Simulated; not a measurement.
# The 1T-SnS2 bilayer (AA) between two gates, part 2 of 2

Aim: charge, voltage and capacitance of the 1T-SnS2 bilayer (AA) in a field-effect set-up.

Plane-wave DFT, PBE-D3(BJ), built-in PAW.

So far. Step 10 (Gated layer, added electrons -6×10¹³ per cm²): Against the uncharged case this takes -3.00 V.

### Step 11. Gated layer, added electrons -10×10¹³ per cm²

Input file input.yaml:

```yaml
crystal:
  lattice:
    - [3.6672631248, 0.0, 0.0]
    - [-1.8336315624, 3.1759430284, 0.0]
    - [0.0, 0.0, 45.3779169991]
  atoms:
    - { symbol: S, position: [0.6666666667, 0.3333333333, 0.4032798597] }
    - { symbol: Sn, position: [0.0, 0.0, 0.4359494398] }
    - { symbol: S, position: [0.3333333333, 0.6666666667, 0.4685665736] }
    - { symbol: S, position: [0.6666666667, 0.3333333333, 0.5314334264] }
    - { symbol: Sn, position: [0.0, 0.0, 0.5640505602] }
    - { symbol: S, position: [0.3333333333, 0.6666666667, 0.5967201403] }
  periodic: [true, true, false]
  symmetry: { detect: true }
total_charge: 0.11647
kpoints:
  mp_grid: { grid: [48, 48, 1] }
  band_path:
    path: [[0, 0, 0], [0.5, 0, 0], [0.33333333, 0.33333333, 0], [0, 0, 0]]
    npoints: 16
hamiltonian:
  xc: pbe
  dispersion: d3bj
scf:
  occupations: { method: fermi_dirac, width: 0.02585 }
  convergence: { dr2_threshold: 1.0e-10 }
output:
  forces: true
  eigenvalues: true
  dos: { projected: true, e_range: [-3, 3], de: 0.01 }
  write_potential: true
  write_density: true
  volumetric_format: npy
  elf: true
external_charges:
  - { charge: 0, barrier: 10, axis: 3, height: 30.578, sigma: 0.25 }
  - { charge: -0.058235, axis: 3, height: 32.078, sigma: 0.5 }
  - { charge: 0, barrier: 10, axis: 3, height: 14.8, sigma: 0.25 }
  - { charge: -0.058235, axis: 3, height: 13.3, sigma: 0.5 }
```

The run is started by

```sh
> dft run input.yaml --threads 4 --pin off --max-ram 16384MiB --backend cpu --events-out ev --progress --plain --runs-dir out
```

Wall time 3.5 min (4 threads of Arm Neoverse V1, shared host); peak memory 3 GiB; 14 min of CPU time.

The density of states has structure finer than the step of the table below, so its rows give means over 0.2 eV, whole bins alone (the curve runs from -3 to 1.99 eV). Peaks (eV: height): -1.81: 12.9, -0.73: 11.9, -0.52: 10.8, -0.41: 11.9, -0.26: 18.4, -0.10: 8.71, -0.05: 11.6.

Density of states against energy, zero at the Fermi level; means over each step:

```csv
energy (eV),density of states (states/eV a cell)
-2.8,3.42
-2.6,3.85
-2.4,5.36
-2.2,5.47
-2.0,3.80
-1.8,4.76
-1.6,2.77
-1.4,2.69
-1.2,3.88
-1.0,3.58
-0.8,8.24
-0.6,5.67
-0.4,9.93
-0.2,10.6
0.0,3.90
0.2,0
0.4,0
0.6,0
0.8,0
1.0,0
1.2,0
1.4,0
1.6,0.593
1.8,1.54
```

Against the uncharged case this takes -4.50 V.

### Step 12. The series together

This step: plane-wave DFT, PBE-D3(BJ), built-in PAW; charging by gates.

The potential behind each gate is read from every run and counted from the uncharged case.

Voltage on the gate against the layer's Fermi level, from the uncharged case, mean of the two gates. Gate voltage against added electrons:

```csv
added electrons (10¹³ per cm²),gate voltage (V)
-10.00,-4.50
-6.00,-3.00
-3.00,-1.86
-1.00,-1.09
0.00,0
1.00,1.10
3.00,1.87
6.00,3.00
10.00,4.49
```

Charge step over voltage step between neighbouring densities. The total capacitance by added electrons:

```csv
added electrons (10¹³ per cm²),total capacitance (µF/cm²)
-8.00,4.25
-4.50,4.24
-2.00,4.16
-0.50,1.47
0.50,1.46
2.00,4.14
4.50,4.24
8.00,4.31
```

By hand: 10¹³ electrons per cm² are 0.001 e/Å², which by Gauss's law end a field of 0.181 V/Å. At 10×10¹³ holes per cm², shared by two gates, the field towards a gate is 0.905 V/Å, which over the 5 Å from the outer atoms would drop 4.52 V; the run needs 4.50 V.

### Step 13. Varying the input

This step: plane-wave DFT, PBE-D3(BJ), built-in PAW.

A run with a changed input: it repeats the earlier run at 1 × 10¹³ added electrons per cm² with scf.eigensolver.kind to davidson, basis.precision to f64 and basis.xc_grid to 4.

input.yaml, the sections that differ from step 11:

```yaml
total_charge: -0.011648
kpoints:
  mp_grid: { grid: [48, 48, 1] }
scf:
  occupations: { method: fermi_dirac, width: 0.02585 }
  convergence: { dr2_threshold: 1.0e-10 }
  eigensolver: { kind: davidson }
output:
  forces: true
  eigenvalues: true
  write_potential: true
  write_density: true
  volumetric_format: npy
external_charges:
  - { charge: 0, barrier: 10, axis: 3, height: 30.578, sigma: 0.25 }
  - { charge: 0.005824, axis: 3, height: 32.078, sigma: 0.5 }
  - { charge: 0, barrier: 10, axis: 3, height: 14.8, sigma: 0.25 }
  - { charge: 0.005824, axis: 3, height: 13.3, sigma: 0.5 }
basis:
  precision: f64
  xc_grid: 4
# crystal, hamiltonian: as in step 11
```

Elapsed: 4.9 min, on 4 threads; peak memory 2.7 GiB; 19 min of CPU time.

Numbers from this step:

| Property | Result |
| --- | --- |
| energy at zero smearing | -15660.6120 eV |
| potential beyond the upper barrier and gate, less the barrier, from the Fermi level | 4.843 eV |

```csv
quantity,this run,earlier run,difference
"potential beyond the upper barrier and gate, less the barrier, from the Fermi level (eV)",4.843,4.843,0
```

Nothing in the table moves by 0.01 in its unit. The run took 14 SCF cycles against 11.

### Step 14. Varying the input: kpoints.mp_grid.grid = [60, 60, 1]

Another changed input: it repeats the earlier run at 1 × 10¹³ added electrons per cm² with kpoints.mp_grid.grid from [48, 48, 1] to [60, 60, 1].

Edit input.yaml of step 13 so:

```diff
@@ -16,3 +16,3 @@
 kpoints:
-  mp_grid: { grid: [48, 48, 1] }
+  mp_grid: { grid: [60, 60, 1] }
 hamiltonian:
@@ -23,3 +23,2 @@
   convergence: { dr2_threshold: 1.0e-10 }
-  eigensolver: { kind: davidson }
 output:
@@ -35,4 +34 @@
   - { charge: 0.005824, axis: 3, height: 13.3, sigma: 0.5 }
-basis:
-  precision: f64
-  xc_grid: 4
```

It took 4.9 min on 4 threads; peak memory 4.2 GiB.

```csv
quantity,this run,earlier run,difference
"potential beyond the upper barrier and gate, less the barrier, from the Fermi level (eV)",4.843,4.843,0
```

Nothing in the table moves by 0.01 in its unit.

### Step 15. Outcome

```yaml
gap_with_uncharged_gates: 1.52 eV
gate_voltage_at_10x1e13_holes_per_cm2: -4.50 V
gate_voltage_at_10x1e13_electrons_per_cm2: +4.49 V
total_capacitance_near_8x1e13_holes_per_cm2: 4.25 µF/cm²
```

What this shows: Putting 10×10¹³ holes per cm² on the layer takes -4.50 V on the gates; how far the Fermi level moves against the bands is taken for single layers without spin and with an even electron count alone. Between the first holes and the first electrons the voltage runs over 2.19 V: the drop across the plates for that charge, plus the way of the Fermi level through the region of the 1.52 eV gap. The zero of the voltage lies where the smearing puts the uncharged Fermi level. Plates 5 Å apart on both sides would give 3.54 µF/cm² in vacuum; the computed total runs from 1.5 to 4.31 µF/cm². A value over that of the plates means that the screening charge has its centre outside the outer atoms; a low density of states works the other way. Few carriers sample few k-points, so the slopes at the lowest densities depend on the mesh and on the temperature. The gates are charged sheets behind model barriers, not atoms. Spin-orbit coupling is left out, which matters for the bands of elements this heavy.

[Logs are printed without paths, hosts, clocks, repeated set-up lines and the standing remarks that a program may print on its own settings, such as how far it seeks lower states.]

[Hosts, paths, dates, database ids (printed as entryN), source tags and the programs' standing remarks are cut or masked in the printed files.]

[Maps of the electrostatic potential energy from the program leave out the sawtooth potential of an applied field or a dipole correction, so their vacuum need not be flat; planar profiles and work functions include it.]

[The density of states shown here was stored with 400 of the rows of the run's finer table, so its peaks can read low, often by over a quarter, or be missed, and its means over a window can be off by a tenth or more.]
